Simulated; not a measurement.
Computed results, one entry a study.

**Twisted graphene double bilayer, 21.79° (56 atoms): cheaper and dearer calculations compared**

The cell holds 56 atoms: 56 C. Its edges and angles: a = 6.508 Å, b = 6.509 Å, c = 24.080 Å, α = 90.0°, β = 90.0°, γ = 120.0°. It derives from C (graphene). graphene (a = 2.46 A) under graphene (a = 2.46 A), double bilayer, commensurate cell of 7 unit cells a layer, twist 21.79 deg; facing atoms 3.44, 3.32, 3.32 A apart; 14 A of vacuum; minimised with a classical potential. Regions: layer 1, 14 atoms (14 C); layer 2, 14 atoms (14 C); layer 3, 14 atoms (14 C); layer 4, 14 atoms (14 C). Vacuum lies along c.

| Quantity | Value |
| --- | --- |
| method | Kohn-Sham DFT, PBE+D3(BJ), PAW (set soft_2), plane waves (and 2 further levels or steps) |
| program | unnamed code |
| settings of one run | cutoff 420 eV, 3×3×1 k-mesh, Gaussian occupations, smearing width 0.025 eV, threads 4, repeats 1×1×1 |
| cost | 6 runs, 3 min in all on 4 threads of Arm Neoverse V2, shared host (the runs of this entry) |
| notes | The program’s warnings: structure snapped to symmetry and xc potential rough in thin density. |
| free energy per atom | -251.0600 eV/atom |
| r.m.s. force component | 0.02493 eV/Å |
| potential in mid-vacuum, over the Fermi level | 4.254 eV |
| wall time of the 6 DFT runs | 3 min |

Among the changes of functional, dispersion, potentials or spin set against this reference, functional BLYP+D3(BJ) moves the forces most, by 9.3 meV/Å r.m.s. Among numerical settings the force difference runs from 0.035 meV/Å (scf.initial_density.chi_scale = 0.3, scf.occupations.method = "methfessel_paxton" and scf.occupations.width = 0.005) to 14 meV/Å (k-mesh 4×4×1).

[Hosts, paths, dates, database ids (printed as entryN), source tags and the programs' standing remarks are cut or masked in the printed files.]
